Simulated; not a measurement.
# Minibands of MoSe2/WSe2 superlattices, part 4 of 6

Aim: gap, minibands and decay constants of MoSe2/WSe2 superlattices of several periods. The crystals are MoSe2 3R layers and WSe2 3R layers, on a common net of side 3.3 Å (+0.0 % and +0.0 % against typed lattice constants near PBE's). Layer spacings come from each crystal relaxed along the normal on that net, and the joins take the mean spacing. The stacks are then relaxed. The first steps treat the bulk crystals alone.

PBE+D3(BJ) DFT, plane waves, PAW files (the session's first sound run).

So far, gap on path (eV): step 3 (band edges, crystal MoSe2 3R layers) 0.727; step 5 (the bulk crystal and its band edges, crystal WSe2 3R layers) 0.895; step 7 (band edges of the superlattice, atomic layers of each crystal 3×3) 0.793.

The structure was built from a prototype and need not be the compound's stable phase.

## Step 10: Band edges of the superlattice, atomic layers of each crystal 6×6

This step: PBE DFT, plane waves, PAW files.

Another period, with its own band edges.

Input file input.yaml:

```yaml
crystal:
  lattice:
    - [3.3, 0.0, 0.0]
    - [-1.65, 2.8578838325, 0.0]
    - [-1.65, 0.9526279442, 25.3446773083]
  atoms:
    - { symbol: Se, position: [0.3333333333, 0.6666666667, 0.0] }
    - { symbol: Mo, position: [0.0218786282, -0.0218786282, 0.0656358847] }
    - { symbol: Se, position: [0.3771202753, 0.6228797247, 0.1313608259] }
    - { symbol: Se, position: [0.0829859431, -0.0829859431, 0.2489578292] }
    - { symbol: Mo, position: [0.771531238, 0.228468762, 0.3145937139] }
    - { symbol: Se, position: [0.126772885, -0.126772885, 0.3803186551] }
    - { symbol: Se, position: [0.8328443802, 0.1671556198, 0.4985331405] }
    - { symbol: W, position: [0.5215332715, 0.4784667285, 0.5645998145] }
    - { symbol: Se, position: [0.8769144479, 0.1230855521, 0.6307433437] }
    - { symbol: Se, position: [0.5831917704, 0.4168082296, 0.7495753113] }
    - { symbol: W, position: [0.2718806618, -0.2718806618, 0.8156419853] }
    - { symbol: Se, position: [0.6272618382, 0.3727381618, 0.8817855146] }
kpoints:
  mp_grid: { grid: [8, 8, 2] }
  band_path: { path: [VBM, CBM], npoints: 24 }
scf:
  occupations: { method: fixed }
  max_iter: 120
hamiltonian:
  xc: pbe
output:
  eigenvalues: true
  write_potential: true
  write_density: true
  volumetric_format: npy
```

Launch:

```
> dft run input.yaml --threads 8 --pin off --max-ram 20480MiB --backend cpu --events-out ev --progress --plain --runs-dir out
```

Numbers of over 12 decimals in the logs are rounded to 6 here.

Output:

```text
[...]
Crystal: 12 atoms, lattice volume = 239.026 Å³
Basis set: ecut = 420 eV, 4735 PW (Γ)
Bands: 111, of which v1, the nominal top of the filled ones, is band 92 counted from 1 (91 counted from 0)
Symmetry: 2 space group operations
k-points: 42 of 128 (time reversal used)
[...]
SCF iter   1: F=—  HF=-74441.448233 eV  |F-HF|=—  |Δ(HF+E_count)|=         —  Δρ=4.76e-3  dr2=6.33e-2  ethr=1.77e-3  ⟨swp⟩=4.8  Hψ=14242  notcnv=0  defer=636
[...]
SCF iter   9: F=-74441.467016 eV  HF=-74441.467016 eV  |F-HF|=1.47e-8  |Δ(HF+E_count)|=   6.03e-8  Δρ=2.52e-6  dr2=3.97e-8  ethr=5.43e-11  ⟨swp⟩=9.4  Hψ=16831  notcnv=0
SCF 1 converged in 9 iterations: F = -74441.467016 eV  dr2 = 3.97e-8
[...]
SCF converged after 9 iterations
Free energy (F): -74441.467016 eV
[...]
Internal energy: -74441.467016 eV  (E = F + TS)
E sigma→0 (E₀):  -74441.467016 eV
Fermi energy:    13.084794 eV
[...]
--- Band table (eV; the first three rows and the last of 42) ---
  k-point 0: bands = [... 88 lower, 12.2848, 12.8933, 12.8986, 13.0848, 15.3228, 15.3228, 15.4031, 15.4031, ... 15 higher]
  k-point 1: bands = [... 88 lower, 12.5564, 12.6740, 13.0085, 13.0667, 15.3231, 15.3231, 15.4022, 15.4022, ... 15 higher]
  k-point 2: bands = [... 88 lower, 12.3273, 12.5842, 12.5944, 12.6746, 14.8824, 14.9592, 14.9798, 15.1714, ... 15 higher]
  k-point 41: bands = [... 88 lower, 11.7944, 11.8619, 11.8886, 11.9523, 14.4386, 14.4703, 14.8098, 14.9023, ... 15 higher]
```

The job ended after 2 min (8 threads of Arm Neoverse V2, shared host; peak memory 2.2 GiB; 16 min of CPU time).

This step gave:

* free energy: -74441.4670 eV
* gap on the k-mesh: 0.8704 eV
* gap on path: 0.7732 eV, by band count; negative where bands overlap
* edge places on path: 0, 0.7190 1/A along the path

The electronic bands at the labelled points (eV, zero at the Fermi level (highest filled level under fixed occupations); v1 is the highest filled band, c1 the lowest empty one):

```
  point     v4     v3     v2     v1    c1    c2    c3    c4
    VBM  -0.80  -0.19  -0.19   0.00  2.24  2.24  2.32  2.32
halfway  -0.82  -0.72  -0.70  -0.65  1.47  1.63  1.66  1.87
    CBM  -1.27  -1.22  -1.16  -1.10  0.77  1.17  1.22  1.52
```

The searched edges give 0.773 eV, under the 0.870 eV of the mesh, which misses an edge.

For the gap on path, step 7 gave 0.793 eV; this run, with 12 atoms and atomic layers of each crystal 6×6, gives 0.773 eV.

## Step 11: Minibands and complex bands along the stacking, atomic layers of each crystal 6×6

This step: PBE DFT, plane waves, PAW files; complex bands by layer matching along the plane's normal.

The whole cell is now the period, so open channels are minibands and Im kz is the decay through the stack.

Edit input.yaml of step 10 so:

```diff
@@ -20,3 +20,2 @@
   mp_grid: { grid: [8, 8, 2] }
-  band_path: { path: [VBM, CBM], npoints: 24 }
 scf:
@@ -28,4 +27,6 @@
   eigenvalues: true
-  write_potential: true
-  write_density: true
-  volumetric_format: npy
+  transmission:
+    leads: [[0, 0]]
+    kpoints: [[0.0, 0.0], [0.1901, -0.3776]]
+    e_range: [-1.5, 2.27]
+    de: 0.05
```

Output:

```text
[...]
Crystal: 12 atoms, lattice volume = 239.026 Å³
Basis set: ecut = 420 eV, 4735 PW (Γ)
Bands: 111, of which v1, the nominal top of the filled ones, is band 92 counted from 1 (91 counted from 0)
Symmetry: 2 space group operations
k-points: 42 of 128 (time reversal used)
[...]
SCF iter   1: F=—  HF=-74441.448233 eV  |F-HF|=—  |Δ(HF+E_count)|=         —  Δρ=4.76e-3  dr2=6.33e-2  ethr=1.77e-3  ⟨swp⟩=4.8  Hψ=14242  notcnv=0  defer=636
[...]
SCF iter   9: F=-74441.467016 eV  HF=-74441.467016 eV  |F-HF|=1.47e-8  |Δ(HF+E_count)|=   6.03e-8  Δρ=2.52e-6  dr2=3.97e-8  ethr=5.43e-11  ⟨swp⟩=9.4  Hψ=16831  notcnv=0
SCF 1 converged in 9 iterations: F = -74441.467016 eV  dr2 = 3.97e-8
[...]
transmission: 40 of 80 steps passed
transmission: 80 of 80 steps passed
SCF converged after 9 iterations
Free energy (F): -74441.467016 eV
[...]
Internal energy: -74441.467016 eV  (E = F + TS)
E sigma→0 (E₀):  -74441.467016 eV
Fermi energy:    13.084794 eV
[...]
--- Band table (eV; the first three rows and the last of 42) ---
  k-point 0: bands = [... 88 lower, 12.2848, 12.8933, 12.8986, 13.0848, 15.3228, 15.3228, 15.4031, 15.4031, ... 15 higher]
  k-point 1: bands = [... 88 lower, 12.5564, 12.6740, 13.0085, 13.0667, 15.3231, 15.3231, 15.4022, 15.4022, ... 15 higher]
  k-point 2: bands = [... 88 lower, 12.3273, 12.5842, 12.5944, 12.6746, 14.8824, 14.9592, 14.9798, 15.1714, ... 15 higher]
  k-point 41: bands = [... 88 lower, 11.7944, 11.8619, 11.8886, 11.9523, 14.4386, 14.4703, 14.8098, 14.9023, ... 15 higher]
--- Transmission ---
  basis      : 85 plane waves across, 40 finite elements along
  points     : 2, as listed
[...]
crystal 0  : Se8W2Mo2, at the sites [0, 0], period 25.3447 Å: whole cells are its period
[...]
channels       : 0.000000e0 a spin
[...]
slowest decay  : 0.1803 /Å at (0.1901, -0.3776)
```

The job ended after 20 s (8 threads; peak memory 1.8 GiB).

This step gave:

| Quantity | Value |
| --- | --- |
| decay constant at the filling level, zone centre | 0.5306 Å⁻¹ |
| decay constant at the filling level, slowest listed point | 0.1803 Å⁻¹ |

Lower lead, k parallel (0, 0); values up to 0.7111 1/Å, a degenerate pair printed once or twice; energies at which all values exceed this have no row. Table of Im kz of the slowest decaying states by energy, zero at the highest filled level on the SCF mesh:

```
energy (eV)  decay 1 (Å⁻¹)  decay 2 (Å⁻¹)  decay 3 (Å⁻¹)  decay 4 (Å⁻¹)
    -1.5000          0.393              -              -              -
    -1.2500          0.552              -              -              -
    -1.0000         0.0428          0.622              -              -
    -0.7500          0.661              -              -              -
    -0.5000         0.0172          0.684              -              -
    -0.2500          0.697              -              -              -
     0.0000        0.00182          0.702              -              -
     0.2500          0.421          0.587          0.701              -
     0.5000          0.536          0.694              -              -
     0.7500          0.554          0.683              -              -
     1.0000          0.565          0.667              -              -
     1.2500          0.458          0.646          0.685          0.703
     1.5000          0.424          0.619          0.651              -
     1.7500          0.404          0.580          0.589              -
     2.0000          0.388          0.476          0.547              -
     2.2500          0.198          0.375          0.498              -
```

Lower lead, k parallel (0.1901, -0.3776); values up to 0.7111 1/Å, a degenerate pair printed once or twice; energies at which all values exceed this have no row. Table of Im kz of the slowest decaying states by energy, zero at the highest filled level on the SCF mesh:

```
energy (eV)  decay 1 (Å⁻¹)  decay 2 (Å⁻¹)  decay 3 (Å⁻¹)
     -1.400          0.182          0.359          0.360
     -1.200         0.0988          0.242          0.350
     -1.000          0.195          0.315          0.387
     -0.800          0.237          0.381          0.408
     -0.600          0.250          0.421          0.423
     -0.400          0.253          0.434          0.448
     -0.200          0.249          0.443          0.468
      0.000          0.239          0.451          0.486
      0.200          0.220          0.457          0.502
      0.400          0.190          0.463          0.520
      0.600          0.140          0.471          0.545
      0.800          0.484          0.595              -
      1.000          0.545          0.611              -
      1.200        0.00949          0.467          0.631
      1.400         0.0134          0.372          0.486
      1.600         0.0783          0.215          0.407
      1.800          0.268          0.335              -
      2.000          0.154          0.159          0.321
      2.200          0.163          0.355              -
```

At the listed wavevectors the last open channel is at -0.10 eV and the next at +0.80 eV on the grid. At +0.45 eV, the grid energy nearest the filling level (the middle of the gap on the SCF mesh), the slowest state at the listed wavevectors decays with κ = 0.180 Å⁻¹, its amplitude falling by e over 5.5 Å.

## Step 12: Relaxation, stack MoSe2 9 / WSe2 9, atomic layers of each crystal 9×9

This step: PBE+D3(BJ) DFT, plane waves, PAW files.

System of this step: MoSe2 (9) / WSe2 (9). The cell holds 18 atoms: 12 Se, 3 Mo and 3 W. Cell: a = 3.300 Å, b = 3.300 Å, c = 38.017 Å, α = 90.0°, β = 90.0°, γ = 120.0°. Regions: 0: MoSe2, 9 atoms (6 Se and 3 Mo); 1: WSe2, 9 atoms (6 Se and 3 W). The structure's axis is c.

The stack is relaxed at a fixed cell, since the spacings at the joins were only estimated. The total length stays as laid.

Input file input.yaml:

```yaml
crystal:
  lattice:
    - [3.3, 0.0, 0.0]
    - [-1.65, 2.8578838325, 0.0]
    - [0.0, 0.0, 38.0170159625]
  atoms:
    - { symbol: Se, position: [0.3333333333, 0.6666666667, 0.0] }
    - { symbol: Mo, position: [0.0, 0.0, 0.0437572565] }
    - { symbol: Se, position: [0.3333333333, 0.6666666667, 0.087573884] }
    - { symbol: Se, position: [0.0, 0.0, 0.1659718861] }
    - { symbol: Mo, position: [0.6666666667, 0.3333333333, 0.2097291426] }
    - { symbol: Se, position: [0.0, 0.0, 0.2535457701] }
    - { symbol: Se, position: [0.6666666667, 0.3333333333, 0.3319437722] }
    - { symbol: Mo, position: [0.3333333333, 0.6666666667, 0.3757010287] }
    - { symbol: Se, position: [0.6666666667, 0.3333333333, 0.4195176562] }
    - { symbol: Se, position: [0.3333333333, 0.6666666667, 0.4983273131] }
    - { symbol: W, position: [0.0, 0.0, 0.5423717624] }
    - { symbol: Se, position: [0.3333333333, 0.6666666667, 0.5864674486] }
    - { symbol: Se, position: [0.0, 0.0, 0.6656887603] }
    - { symbol: W, position: [0.6666666667, 0.3333333333, 0.7097332097] }
    - { symbol: Se, position: [0.0, 0.0, 0.7538288958] }
    - { symbol: Se, position: [0.6666666667, 0.3333333333, 0.8330502076] }
    - { symbol: W, position: [0.3333333333, 0.6666666667, 0.8770946569] }
    - { symbol: Se, position: [0.6666666667, 0.3333333333, 0.9211903431] }
kpoints:
  mp_grid: { grid: [8, 8, 2] }
scf:
  occupations: { method: fixed }
  max_iter: 120
hamiltonian:
  xc: pbe
  dispersion: d3bj
output:
  eigenvalues: false
  forces: true
relax:
  f_tol: 0.02
  max_steps: 40
```

Output:

```text
[...]
Crystal: 18 atoms, lattice volume = 358.539 Å³
Basis set: ecut = 420 eV, 7099 PW (Γ), exchange–correlation on 48×48×512 points (8 copies of the dense FFT grid, shifted against one another)
Bands: 166, of which v1, the nominal top of the filled ones, is band 138 counted from 1 (137 counted from 0)
Symmetry: 6 space group operations
[...]
k-points: 20 of 128 (time reversal used)
[...]
- { symbol: W, position: [0.0, 0.0, 0.542372] }
    - { symbol: Se, position: [0.333333, 0.666667, 0.586467] }
    - { symbol: Se, position: [0.0, 0.0, 0.6656887603] }
    - { symbol: W, position: [0.666667, 0.333333, 0.709733] }
    - { symbol: Se, position: [0.0, 0.0, 0.753829] }
    - { symbol: Se, position: [0.666667, 0.333333, 0.833050] }
    - { symbol: W, position: [0.333333, 0.666667, 0.8770946569] }
    - { symbol: Se, position: [0.666667, 0.333333, 0.921190] }
[...]
[key lines of the parts left out:]
SCF converged after 4 iterations
Free energy (F): -111670.741242 eV
Fermi energy:    13.090883 eV
```

Wall time 22 s (8 threads); peak memory 2.6 GiB.

No atom moved by 0.005 Å in the relaxation.

The largest force component on a free atom ends at 0.0043 eV/Å.

## Step 13: Band edges of the superlattice, atomic layers of each crystal 9×9

This step: PBE DFT, plane waves, PAW files.

Another period, with its own band edges.

Edit input.yaml of step 12 so:

```diff
@@ -26,2 +26,3 @@
   mp_grid: { grid: [8, 8, 2] }
+  band_path: { path: [VBM, CBM], npoints: 24 }
 scf:
@@ -31,8 +32,6 @@
   xc: pbe
-  dispersion: d3bj
 output:
-  eigenvalues: false
-  forces: true
-relax:
-  f_tol: 0.02
-  max_steps: 40
+  eigenvalues: true
+  write_potential: true
+  write_density: true
+  volumetric_format: npy
```

Output:

```text
[...]
Crystal: 18 atoms, lattice volume = 358.539 Å³
Basis set: ecut = 420 eV, 7099 PW (Γ)
Bands: 166, of which v1, the nominal top of the filled ones, is band 138 counted from 1 (137 counted from 0)
Symmetry: 6 space group operations
[...]
k-points: 20 of 128 (time reversal used)
[...]
--- Band table (eV; the first three rows and the last of 20) ---
  k-point 0: bands = [... 134 lower, 12.7338, 12.9905, 13.0061, 13.0909, 15.3093, 15.3093, 15.3565, 15.3565, ... 24 higher]
  k-point 1: bands = [... 134 lower, 12.8768, 12.9146, 13.0380, 13.0874, 15.3093, 15.3093, 15.3564, 15.3564, ... 24 higher]
  k-point 2: bands = [... 134 lower, 12.5341, 12.6138, 12.6399, 12.6825, 14.8701, 14.9266, 14.9513, 14.9759, ... 24 higher]
  k-point 19: bands = [... 134 lower, 12.4549, 12.5286, 12.5604, 12.5920, 14.1445, 14.1664, 14.1848, 14.5281, ... 24 higher]
[key lines of the parts left out:]
SCF converged after 9 iterations
Free energy (F): -111662.200706 eV
Fermi energy:    13.090923 eV
```

Elapsed: 3.2 min, on 8 threads; peak memory 3.5 GiB; 25 min of CPU time.

Electronic bands along the path, in eV, zero at the Fermi level (highest filled level under fixed occupations); v1 is the highest filled band, c1 the lowest empty one:

```
  point     v4     v3     v2     v1    c1    c2    c3    c4
    VBM  -0.36  -0.10  -0.08   0.00  2.22  2.22  2.27  2.27
halfway  -0.73  -0.72  -0.68  -0.66  1.45  1.56  1.59  1.66
    CBM  -1.21  -1.18  -1.14  -1.10  0.75  0.97  1.03  1.34
```

The searched edges give 0.748 eV, under the 0.840 eV of the mesh, which misses an edge.

Between step 7 and this run (18 atoms and atomic layers of each crystal 9×9) the value for the gap on path moves from 0.793 eV to 0.748 eV.

## Step 14: Minibands and complex bands along the stacking, atomic layers of each crystal 9×9

This step: PBE DFT, plane waves, PAW files; complex bands by layer matching along the plane's normal.

The whole cell is now the period, so open channels are minibands and Im kz is the decay through the stack.

Edit input.yaml of step 13 so:

```diff
@@ -26,3 +26,2 @@
   mp_grid: { grid: [8, 8, 2] }
-  band_path: { path: [VBM, CBM], npoints: 24 }
 scf:
@@ -34,4 +33,6 @@
   eigenvalues: true
-  write_potential: true
-  write_density: true
-  volumetric_format: npy
+  transmission:
+    leads: [[0, 0]]
+    kpoints: [[0.0, 0.0], [0.1901, -0.3776]]
+    e_range: [-1.5, 2.25]
+    de: 0.05
```

Output:

```text
[...]
Crystal: 18 atoms, lattice volume = 358.539 Å³
Basis set: ecut = 420 eV, 7099 PW (Γ)
Bands: 166, of which v1, the nominal top of the filled ones, is band 138 counted from 1 (137 counted from 0)
Symmetry: 6 space group operations
[...]
k-points: 20 of 128 (time reversal used)
[...]
k-point 19: bands = [... 134 lower, 12.4549, 12.5286, 12.5604, 12.5920, 14.1445, 14.1664, 14.1848, 14.5281, ... 24 higher]
--- Transmission ---
  basis      : 85 plane waves across, 55 finite elements along
  points     : 2, as listed
[...]
crystal 0  : Se12W3Mo3, at the sites [0, 0], period 38.0170 Å: whole cells are its period
[...]
channels       : 0.000000e0 a spin
[...]
slowest decay  : 0.1890 /Å at (0.1901, -0.3776)
[key lines of the parts left out:]
SCF converged after 9 iterations
Free energy (F): -111662.200706 eV
Fermi energy:    13.090923 eV
```

The job ended after 24 s (8 threads; peak memory 2.8 GiB).

At the listed wavevectors the last open channel is at -0.15 eV and the next at +0.75 eV on the grid. At +0.40 eV, the grid energy nearest the filling level (the middle of the gap on the SCF mesh), the slowest state at the listed wavevectors decays with κ = 0.189 Å⁻¹, its amplitude falling by e over 5.3 Å.

(Continued in part 5 of 6.)

[Logs are printed without paths, hosts, clocks, repeated set-up lines and the standing remarks that a program may print on its own settings, such as how far it seeks lower states.]

[Hosts, paths, dates, database ids (printed as entryN), source tags and the programs' standing remarks are cut or masked in the printed files.]
